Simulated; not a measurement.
Below: the partial phonon density of states against wavenumber of GaSb (model cell, started as rocksalt type), space group Fm-3m.

Level of theory: DFT LDA, scalar-relativistic, plane waves, PAW. Run with cutoff 420 eV, 12×12×12 k-mesh, 4×4×4 q-mesh, Methfessel-Paxton occupations, smearing width 0.15 eV. The program's warnings: vibrations at or below zero. With no gap, or one that is small against the smearing, the frequencies hang on the k mesh and the smearing, most of all near Kohn anomalies. Spin-orbit coupling is left out, which can matter for the heavy elements here. The starting cell was built on a prototype and not taken from a measurement, so the phase need not exist.

Phonopy on the run's constants, 17x17x17 mesh, Gaussian sigma 2.0 cm-1. Interpolated from a 4×4×4 q mesh. Table of partial phonon density of states by wavenumber; read off at these points; values in 1/cm⁻¹/cell:

| wavenumber (cm⁻¹) | Ga | Sb |
| --- | --- | --- |
| -20.0 | 0 | 0 |
| -15.0 | 3.4e-5 | 3.6e-5 |
| -10.0 | 2.3e-4 | 3.4e-4 |
| -5.0 | 3.1e-4 | 5.1e-4 |
| 0.0 | 1.2e-4 | 2.1e-4 |
| 5.0 | 3.1e-4 | 5.0e-4 |
| 10.0 | 0.00209 | 0.00340 |
| 15.0 | 0.00243 | 0.00421 |
| 20.0 | 0.00392 | 0.00656 |
| 25.0 | 0.00779 | 0.0135 |
| 30.0 | 0.00699 | 0.0125 |
| 35.0 | 0.00868 | 0.0167 |
| 40.0 | 0.00965 | 0.0199 |
| 45.0 | 0.0130 | 0.0243 |
| 50.0 | 0.0175 | 0.0327 |
| 51.1 | 0.0177 | 0.0331 |
| 55.0 | 0.0139 | 0.0313 |
| 60.0 | 0.0124 | 0.0378 |
| 64.1 | 0.0112 | 0.0419 |
| 65.0 | 0.0107 | 0.0403 |
| 70.0 | 0.00912 | 0.0319 |
| 75.0 | 0.00842 | 0.0291 |
| 80.0 | 0.00662 | 0.0208 |
| 85.0 | 0.0105 | 0.0283 |
| 90.0 | 0.00936 | 0.0320 |
| 95.0 | 0.00670 | 0.0276 |
| 100.0 | 0.00777 | 0.0160 |
| 105.0 | 0.0162 | 0.00507 |
| 110.0 | 0.0237 | 0.00580 |
| 115.0 | 0.0403 | 0.0118 |
| 120.0 | 0.0594 | 0.0162 |
| 125.0 | 0.0719 | 0.0173 |
| 130.0 | 0.0848 | 0.0306 |
| 131.5 | 0.0877 | 0.0347 |
| 132.7 | 0.0837 | 0.0349 |
| 135.0 | 0.0679 | 0.0301 |
| 140.0 | 0.0343 | 0.0215 |
| 145.0 | 0.0184 | 0.0151 |
| 150.0 | 0.0139 | 0.0137 |
| 155.0 | 0.00109 | 0.00116 |
| 160.0 | 0 | 0 |

Describe the result.

The top quarter of the spectrum is 71 % motion of Ga, the lightest element. The most distinct maxima of the partial phonon density of states (Ga) lie at 51.1 and 131.5 cm⁻¹, the highest at 132 cm⁻¹.

Cost of the run (DFPT phonons, LDA, GaSb, 2 atoms, k-mesh 12×12×12, cutoff 420 eV, q-mesh 4×4×4): 2.1 min of wall time on 4 threads of AMD EPYC 9R45 (Zen 5), shared host.

[Hosts, paths, dates, database ids (printed as entryN), source tags and the programs' standing remarks are cut or masked in the printed files.]
